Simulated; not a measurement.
## Quasiparticle gap of ZrSe2 (1T monolayer)

How far does one-shot GW move the PBEsol gap of ZrSe2 (1T monolayer)?

Main program and level: unnamed code; PBEsol, then G0W0 on it, plane waves, PAW.

### Step 1. The structure

The cell holds 3 atoms: 1 Zr and 2 Se. Its edges and angles: a = 3.711 Å, b = 3.711 Å, c = 29.500 Å, α = 90.0°, β = 90.0°, γ = 120.0°. Vacuum lies along c.

The structure was relaxed with PBEsol-D3(BJ). The runs that relaxed it are not among those shown. The Coulomb interaction is cut off across the vacuum.

### Step 2. Bands along the symmetry lines

Levels along a band path, at the cheap level, show where the edges lie and whether the meshes to come will hold them.

This step: DFT, PBEsol, plane waves, PAW; PAW set soft_1.

input.yaml reads:

```yaml
crystal:
  lattice:
    - [3.7111983336, 0.0, 0.0]
    - [-1.8555991668, 3.2139920354, 0.0]
    - [0.0, 0.0, 29.5]
  atoms:
    - { symbol: Zr, position: [0.0, 0.0, 0.5] }
    - { symbol: Se, position: [0.3333333333, 0.6666666667, 0.55371567] }
    - { symbol: Se, position: [0.6666666667, 0.3333333333, 0.44628433] }
  periodic: [true, true, false]
kpoints:
  mp_grid: { grid: [6, 6, 1] }
  band_path:
    path:
      - [0, 0, 0]
      - [0.5, 0, 0]
      - [0.3333333333333, 0.3333333333333, 0]
      - [0, 0, 0]
    npoints: 10
hamiltonian:
  xc: pbesol
  pseudopotentials: { kind: paw, paw: { folder: soft_1 }, xc_functional: pbe }
scf:
  occupations: { method: fermi_dirac, width: 0.02 }
  n_extra_bands: 5
output:
  eigenvalues: true
  write_density: true
  write_potential: true
  elf: true
  volumetric_format: npy
```

On the command line:

```bash
$ dft run input.yaml --threads 8 --pin off --max-ram 17510MiB --backend cpu --events-out ev --progress --plain --runs-dir out
```

Numbers of over 12 decimals in the logs are rounded to 6 here.

What it wrote:

```text
scf.n_extra_bands = 5 over 22 filled bands (N_el = 44.0): the run solves 27 bands
Engine: dft, aarch64-unknown-linux-gnu
Pseudopotentials: kind: paw
Pseudopotential: Zr, paw, valence charge 12, recommended cutoff 420 eV (normal), soft_1/Zr.paw
Pseudopotential: Se, paw, valence charge 16, recommended cutoff 420 eV (normal), soft_1/Se.paw
Functional definition: PBEsol
  exchange = pbesol_x
  correlation = pbesol_c
Crystal: 3 atoms, lattice volume = 351.869 Å³
Basis set: ecut = 420 eV, 6867 PW (Γ)
Bands: 27, of which v1, the nominal top of the filled ones, is band 22 counted from 1 (21 counted from 0)
Symmetry: 12 space group operations
Space group: P-3m1 (ITA 164), of the structure as read, at distance tolerance 7.1e-5 Å
k-points: 7 of 36
Non-local potential: Zr, projectors of the file, l = 0: 3, l = 1: 2, l = 2: 2, l = 3: 1
Non-local potential: Se, projectors of the file, l = 0: 2, l = 1: 2, l = 2: 3, l = 3: 1
PAW form: soft (Blöchl's): semilocal exchange-correlation on the pseudo side does not see the compensation charge
PAW frozen core: Zr, regenerated for the run's functional, and the local potential with it (the file was generated under x = pbe(κ = 0.804, μ = 0.219515), c = pbe(β = 0.066725))
PAW frozen core: Se, regenerated for the run's functional, and the local potential with it (the file was generated under x = pbe(κ = 0.804, μ = 0.219515), c = pbe(β = 0.066725))
PAW one-centre angular grid: Zr, 590 points (default); XC on 64 Gauss nodes
PAW one-centre angular grid: Se, 590 points (default); XC on 64 Gauss nodes
Initial density: superposition of atomic densities (neutral atoms: chi_scale 0, normalization atom)
Initial wavefunctions: pseudopotential atomic-orbital guess
Functional: x = pbesol(κ = 0.804, μ = 0.123457), c = pbesol(β = 0.046)
SCF iter   1: F=—  HF=-14981.542921 eV  |F-HF|=—  |Δ(HF+E_count)|=         —  Δρ=1.72e-2  dr2=1.60e0  ethr=3.10e-3  ⟨swp⟩=14.3  Hψ=1232  notcnv=0
preconditioner: auto → Resta (q_TF=auto, 1.929 Å⁻¹)  ε∞=1.9  [insulator: Δε(μ)=0.795 eV  Ē_g=8.465 eV  σ=0.020 eV  W_gap=1.00  n_scr=18 (ndim 8)  ℏωp=7.9 eV  f_vac=0.760  D(μ)=0.00/eV (n_scr^D=0)  ε∞_Penn≈1.9  vacuum switching on, ρ_ref=5.2e-3 e/Å³]
SCF iter   2: F=—  HF=-14981.059942 eV  |F-HF|=—  |Δ(HF+E_count)|=   4.83e-1  Δρ=6.85e-3  dr2=2.03e-1  ethr=3.10e-3  ⟨swp⟩=3.9  Hψ=409  notcnv=0  defer=6
SCF iter   3: F=—  HF=-14981.038912 eV  |F-HF|=—  |Δ(HF+E_count)|=   2.10e-2  Δρ=3.96e-3  dr2=1.12e-1  ethr=4.62e-4  ⟨swp⟩=3.6  Hψ=377  notcnv=0  defer=6
SCF iter   4: F=—  HF=-14981.023453 eV  |F-HF|=—  |Δ(HF+E_count)|=   1.55e-2  Δρ=1.64e-3  dr2=1.04e-2  ethr=2.54e-4  ⟨swp⟩=3.4  Hψ=292  notcnv=0  defer=6
SCF iter   5: F=—  HF=-14981.023325 eV  |F-HF|=—  |Δ(HF+E_count)|=   1.29e-4  Δρ=3.46e-4  dr2=3.52e-4  ethr=2.36e-5  ⟨swp⟩=3.3  Hψ=347  notcnv=0  defer=6
SCF iter   6: F=—  HF=-14981.023496 eV  |F-HF|=—  |Δ(HF+E_count)|=   1.72e-4  Δρ=1.18e-4  dr2=3.04e-5  ethr=7.99e-7  ⟨swp⟩=3.1  Hψ=394  notcnv=0  defer=6
SCF iter   7: F=—  HF=-14981.023511 eV  |F-HF|=—  |Δ(HF+E_count)|=   1.44e-5  Δρ=2.37e-5  dr2=3.59e-6  ethr=6.90e-8  ⟨swp⟩=2.9  Hψ=310  notcnv=0  defer=6
SCF iter   8: F=—  HF=-14981.023511 eV  |F-HF|=—  |Δ(HF+E_count)|=   1.01e-7  Δρ=9.32e-6  dr2=2.26e-7  ethr=8.16e-9  ⟨swp⟩=2.9  Hψ=273  notcnv=0  defer=6
SCF iter   9: F=-14981.023511 eV  HF=-14981.023511 eV  |F-HF|=1.38e-9  |Δ(HF+E_count)|=   7.23e-8  Δρ=2.16e-6  dr2=7.15e-9  ethr=2.27e-10  ⟨swp⟩=12.7  Hψ=684  notcnv=0
SCF 1 converged in 9 iterations: F = -14981.023511 eV  dr2 = 7.15e-9
  greatest PAW one-centre occupation: 1.000 electrons in one spin orbital (limit 2), on the Se atom at site 2 (counted from 0), in its partial waves of l = 2
NSCF: frozen V_eff on 31 k-points
WARN: The output density's exchange-correlation potential varies sharply where the density is thin. Do not read a vacuum level from v_tot or v_xc, or from such a field of the output density. On a cell that repeats whose density bears no net charge and no dipole along the vacuum's axis use v_es (v_loc + v_h of the components); under efield.dipole_correction with no amplitude use v_es + v_field, which holds any externa [...]
SCF converged after 9 iterations
Free energy (F): -14981.023511 eV
Harris-Foulkes:  -14981.023511 eV  (|F-HF|=1.38e-9)
Internal energy: -14981.023409 eV  (E = F + TS)
E sigma→0 (E₀):  -14981.023460 eV
Entropy (-TS):   -0.000102 eV (-0.034 meV/atom)
Fermi energy:    -5.341571 eV
--- Per-component energies (eV) ---
  E_band       = -1523.078001
  E_kinetic    = 538.670511
  E_local      = -90038.132825  (includes V_loc(G=0)·N_el)
  E_nonlocal   = -631.264129
  E_hartree    = 44722.434160
  E_xc         = -323.628644
  E_vxc        = -364.011356  (∫ρ·V_xc dr)
  E_paw        = -7081.915537  (= ΣΔE_a)
  E_vpaw       = -473.205454  (= ΣTr[D̂ρ^β])
  E_aug_tail   = -0.000769  (compensation charges beyond the density's cutoff)
  E_ewald      = 37830.631199
  E_core_change = 2.182625  (= ΣΔE_core)
  E_smearing   = -0.000102  (= −TS)
  E_closure    = -0.000000  (closes the sum)
  Σ components = -14981.023511   (vs F -14981.023511, Δ=0.00e0)
--- Band table (eV; the first three rows and the last of 7) ---
  k-point 0: bands = [... 18 lower, -8.0686, -6.8202, -5.4556, -5.4556, -4.4337, -4.4337, -3.9203, -0.9445, ... 1 higher]
  k-point 1: bands = [... 18 lower, -7.9491, -7.2053, -6.3376, -6.1916, -4.5154, -3.6166, -3.3779, -1.8471, ... 1 higher]
  k-point 2: bands = [... 18 lower, -8.4023, -7.9381, -6.7974, -6.5871, -5.0212, -2.9926, -2.7630, -1.1121, ... 1 higher]
  k-point 6: bands = [... 18 lower, -9.1310, -7.7740, -7.7740, -7.6357, -3.5866, -3.0686, -3.0686, -0.9549, ... 1 higher]
```

The job ended after 2.1 s (8 threads of Arm Neoverse V1, shared host; peak memory 0.7 GiB).

In the SCF lines HF is the Harris–Foulkes energy and dr2 the Hartree energy of the density residual, in eV; the loop may stop once dr2 is under the threshold and the program's other checks hold. Hψ counts applications of the Hamiltonian.

Numbers from this step:

```yaml
filled_bands: 22
gap: 0.2362 eV
valence_top_at: Γ
conduction_bottom_at: M
least_direct_gap: 1.022 eV
cell_height: 29.5 Å
thickness_between_outer_atoms: 3.169 Å
ionisation_potential_top_face: 5.456 eV
electron_affinity_top_face: 5.219 eV
```

The gap is indirect, with the least direct gap 0.79 eV higher.

Electronic bands along the path, in eV, zero at the top of the highest nominally filled band:

```
  point  band 19  band 20  band 21  band 22  band 23  band 24  band 25  band 26
      Γ    -2.61    -1.36     0.00     0.00     1.02     1.02     1.54     4.51
halfway    -2.75    -2.44    -1.03    -0.96     0.67     2.22     2.40     3.72
      M    -2.82    -2.60    -1.67    -1.10     0.24     2.68     3.10     4.87
halfway    -2.72    -2.56    -2.23    -1.75     1.11     2.62     2.77     4.19
      K    -3.68    -2.32    -2.32    -2.18     1.87     2.39     2.39     4.50
halfway    -3.07    -2.22    -1.90    -0.96     1.29     1.70     2.79     3.76
      Γ    -2.61    -1.36     0.00     0.00     1.02     1.02     1.54     4.51
```

Valence density in the ca plane at fractional y = 0.000, with atoms of Zr within 0.2 Å of it. It is the smooth field of the valence electrons, not physical close to the nuclei.

Ten steps, logarithmic in the rise over the least value, from '0' (0.0 e/Å³) to '9' (4.1 e/Å³), each cell a mean:
```
00000000000000000011247999853211000000000000
00000000000000000112335788643221000000000000
00000000000000000123444555444332100000000000
00000000000000001234444333444432100000000000
00000000000000001234544333445543100000000000
00000000000000001234544333444442100000000000
00000000000000000133444444444432100000000000
00000000000000000123334677543321000000000000
00000000000000000012236899743211000000000000
00000000000000000011247999852210000000000000
```
Columns run along c (16.0 Å, from fractional 0.20 to 0.74 of the cell), rows up along a (3.7 Å). Atoms in or near the plane, at fractional coordinates: Zr at (0.50, 0.00).

ELF in the ca plane at fractional y = 0.000, with atoms of Zr within 0.2 Å of it. It is the smooth field of the valence electrons, not physical close to the nuclei.

Ten even steps from '0' (0.00) to '9' (0.76), each cell a mean:
```
00000000000000000001116968931110000000000000
00000000000000000123324899623431000000000000
00000000000000002467863333257875210000000000
00000000000000014689996312589997521000000000
00000000000000125899998534799998631000000000
00000000000000025799998423699998631000000000
00000000000000013578985212368986410000000000
00000000000000001245643576335653100000000000
00000000000000000012215999821210000000000000
00000000000000000000017936930000000000000000
```
Columns run along c (16.0 Å, from fractional 0.20 to 0.74 of the cell), rows up along a (3.7 Å). Atoms in or near the plane, at fractional coordinates: Zr at (0.50, 0.00).

### Step 3. G0W0 on the 6×6×1 mesh

Now the one-shot GW correction: screening in the RPA, then the self-energy of the levels asked for. This step takes PAW set soft_1 files.

This step: G0W0 on PBEsol, plane waves, PAW; PAW set soft_1.

input.yaml, the sections that differ from step 2:

```yaml
kpoints:
  mp_grid: { grid: [6, 6, 1] }
scf:
  occupations: { method: fixed }
  convergence: { dr2_threshold: 1.0e-10 }
gw:
  n_empty_bands: 518
  ecut_chi: 75.0
  qp_bands: [v2, c2]
  qp_kpoints: band_edges
  screening: { model: contour_deformation }
# crystal, hamiltonian: as in step 2
# output: removed
```

What it wrote:

```text
[...]
Crystal: 3 atoms, lattice volume = 351.869 Å³
Basis set: ecut = 420 eV, 6867 PW (Γ)
Bands: 27, of which v1, the nominal top of the filled ones, is band 22 counted from 1 (21 counted from 0)
Symmetry: 12 space group operations
[...]
k-points: 7 of 36
[...]
SCF iter   1: F=—  HF=-14981.545618 eV  |F-HF|=—  |Δ(HF+E_count)|=         —  Δρ=1.72e-2  dr2=1.60e0  ethr=3.10e-3  ⟨swp⟩=6.7  Hψ=820  notcnv=0  defer=20
[...]
SCF iter  11: F=-14981.023496 eV  HF=-14981.023496 eV  |F-HF|=5.46e-11  |Δ(HF+E_count)|=  8.73e-11  Δρ=7.09e-8  dr2=1.95e-11  ethr=1.00e-12  ⟨swp⟩=16.3  Hψ=941  notcnv=0
SCF 1 converged in 11 iterations: F = -14981.023496 eV  dr2 = 1.95e-11
[...]
NSCF: frozen V_eff on 7 k-points
G₀W₀ screening: q 1/7
[... further progress lines ...]
SCF converged after 11 iterations
Free energy (F): -14981.023496 eV
[...]
Internal energy: -14981.023496 eV  (E = F + TS)
E sigma→0 (E₀):  -14981.023496 eV
Fermi energy:    -5.455421 eV
[...]
--- Band table (eV; the first three rows and the last of 7) ---
  k-point 0: bands = [... 18 lower, -8.0686, -6.8200, -5.4554, -5.4554, -4.4337, -4.4337, -3.9203, -0.9444, ... 1 higher]
  k-point 1: bands = [... 18 lower, -7.9490, -7.2052, -6.3375, -6.1915, -4.5154, -3.6166, -3.3779, -1.8471, ... 1 higher]
  k-point 2: bands = [... 18 lower, -8.4022, -7.9380, -6.7973, -6.5869, -5.0212, -2.9926, -2.7630, -1.1121, ... 1 higher]
  k-point 6: bands = [... 18 lower, -9.1309, -7.7739, -7.7739, -7.6355, -3.5867, -3.0686, -3.0686, -0.9549, ... 1 higher]
--- G₀W₀: contour deformation, 8 samples at zero and on the imaginary axis and 2 off it, 36 q-points, 518 empty bands' worth ---
  eigenvalues of the whole cell's RPA ε∞ on this k-mesh (on a slab, of 1 + 4πα/V) = 1.1708, 6.7983, 6.7983; static W/v taken at q = 0 is 0.363911
  bands read: the sum over 540 bands ends inside a degenerate multiplet in 1 slot, whose members it reads at an even weight; the widest, k=0: bands 540 to 541 (counted from 1) at 1/2 each
  gw.qp_kpoints: band_edges: 6 of 7 stored k-points solved, in 1 pass; an edge of the gap read off the rows below is read off those points alone
    valence top: of the k-points left out ik 6 came nearest to being solved in a further pass, in band 22 (counted from 1, as in the quasiparticle table): it holds the edge there only if its correction is more favourable than any solved in that band by at least 2.141 eV; those differ by 0.129 eV
    conduction bottom: of the k-points left out ik 6 came nearest to being solved in a further pass, in band 23 (counted from 1, as in the quasiparticle table): it holds the edge there only if its correction is more favourable than any solved in that band by at least 1.633 eV; those differ by 0.114 eV
    ik  band        ε_KS         Σx   Σc(E_QP)       V_xc       Z   E_QP_lin       E_QP  E_QP is
     0    21     -5.4554   -17.4914     1.3612   -15.8684  0.6869    -5.7217    -5.7173  root
     0    22     -5.4554   -17.4914     1.3612   -15.8684  0.6869    -5.7217    -5.7173  root
     0    23     -4.4337   -10.6533    -4.8294   -16.1041  0.6707    -3.7742    -3.8124  root
     0    24     -4.4337   -10.6533    -4.8294   -16.1041  0.6707    -3.7742    -3.8124  root
     1    21     -6.3375   -16.8339     1.8964   -14.5795  0.6735    -6.7061    -6.6955  root
     1    22     -6.1915   -16.7885     1.1579   -15.4083  0.6778    -6.4171    -6.4138  root
     1    23     -4.5154   -10.3827    -4.5664   -15.5146  0.6724    -3.9203    -3.9498  root
     1    24     -3.6166   -11.2210    -4.8447   -16.6315  0.6570    -3.0189    -3.0508  root
     2    21     -6.7973   -17.1342     2.0786   -14.7143  0.6583    -7.1478    -7.1385  root
     2    22     -6.5869   -17.2068     1.6965   -15.2056  0.6725    -6.8990    -6.8917  root
     2    23     -5.0212   -10.0563    -4.1998   -14.7754  0.6800    -4.4793    -4.5019  root
     2    24     -2.9926   -10.9453    -5.6947   -17.2804  0.6459    -2.3099    -2.3523  root
     3    21     -7.1275   -17.0563     2.2468   -14.4249  0.6552    -7.5258    -7.5121  root
     3    22     -6.5542   -17.4717     1.9192   -15.2063  0.6738    -6.9096    -6.9004  root
     3    23     -5.2194   -10.2503    -4.0042   -14.7614  0.6810    -4.6925    -4.7125  root
     3    24     -2.7730   -11.1096    -6.1329   -17.9390  0.6337    -2.0293    -2.0766  root
     4    21     -7.3576   -16.8168     1.7482   -14.8337  0.6554    -7.5959    -7.5924  root
     4    22     -6.4126   -17.3214     1.9671   -15.0110  0.6702    -6.7653    -6.7559  root
     4    23     -4.1663   -10.1995    -4.9435   -15.7164  0.6605    -3.5640    -3.5929  root
     4    24     -3.7600   -10.5311    -4.4211   -15.4519  0.6644    -3.2392    -3.2603  root
     5    21     -7.6796   -17.0745     2.1667   -14.6118  0.6468    -7.9825    -7.9756  root
     5    22     -7.1009   -17.2338     2.2149   -14.6672  0.6548    -7.4633    -7.4525  root
     5    23     -4.2918   -10.4961    -4.4131   -15.4209  0.6686    -3.7553    -3.7800  root
     5    24     -3.1161   -10.5177    -5.4013   -16.5164  0.6481    -2.4840    -2.5185  root
```

Wall time 2.5 min (8 threads); peak memory 5.3 GiB.

This step gave:

```
bands summed                                 : 540
plane waves in the screening matrix          : 539
q-points in the mesh                         : 36
G0W0 gap on the mesh                         : 1.005 eV
k of the valence top                         : 0, 0, 0
k of the conduction bottom                   : 0, -0.5, 0
starting gap on the mesh                     : 0.2360 eV
Z at the valence top                         : 0.6869
Z at the conduction bottom                   : 0.6810
least direct G0W0 gap on the computed points : 1.905 eV
```

The gap on the mesh goes from 0.24 eV to 1.00 eV, a correction of +0.77 eV. Between the two edge states, bare exchange in place of the xc potential would open the gap by 6.13 eV, and correlation takes back 5.37 eV.

(Continued in part 2 of 2.)

[Paths, hosts, dates, memory and timing lines, banners, echoed tables and standing remarks are left out of the program output.]

[Logs are printed without paths, hosts, clocks, repeated set-up lines and the standing remarks that a program may print on its own settings, such as how far it seeks lower states.]

[Runs of the session that timed out or met a known fault of the program may be left out.]

[Cells called generated may have been cut or substituted from an entry of the Crystallography Open Database or the Materials Project.]

[Hosts, paths, dates, database ids (printed as entryN), source tags and the programs' standing remarks are cut or masked in the printed files.]
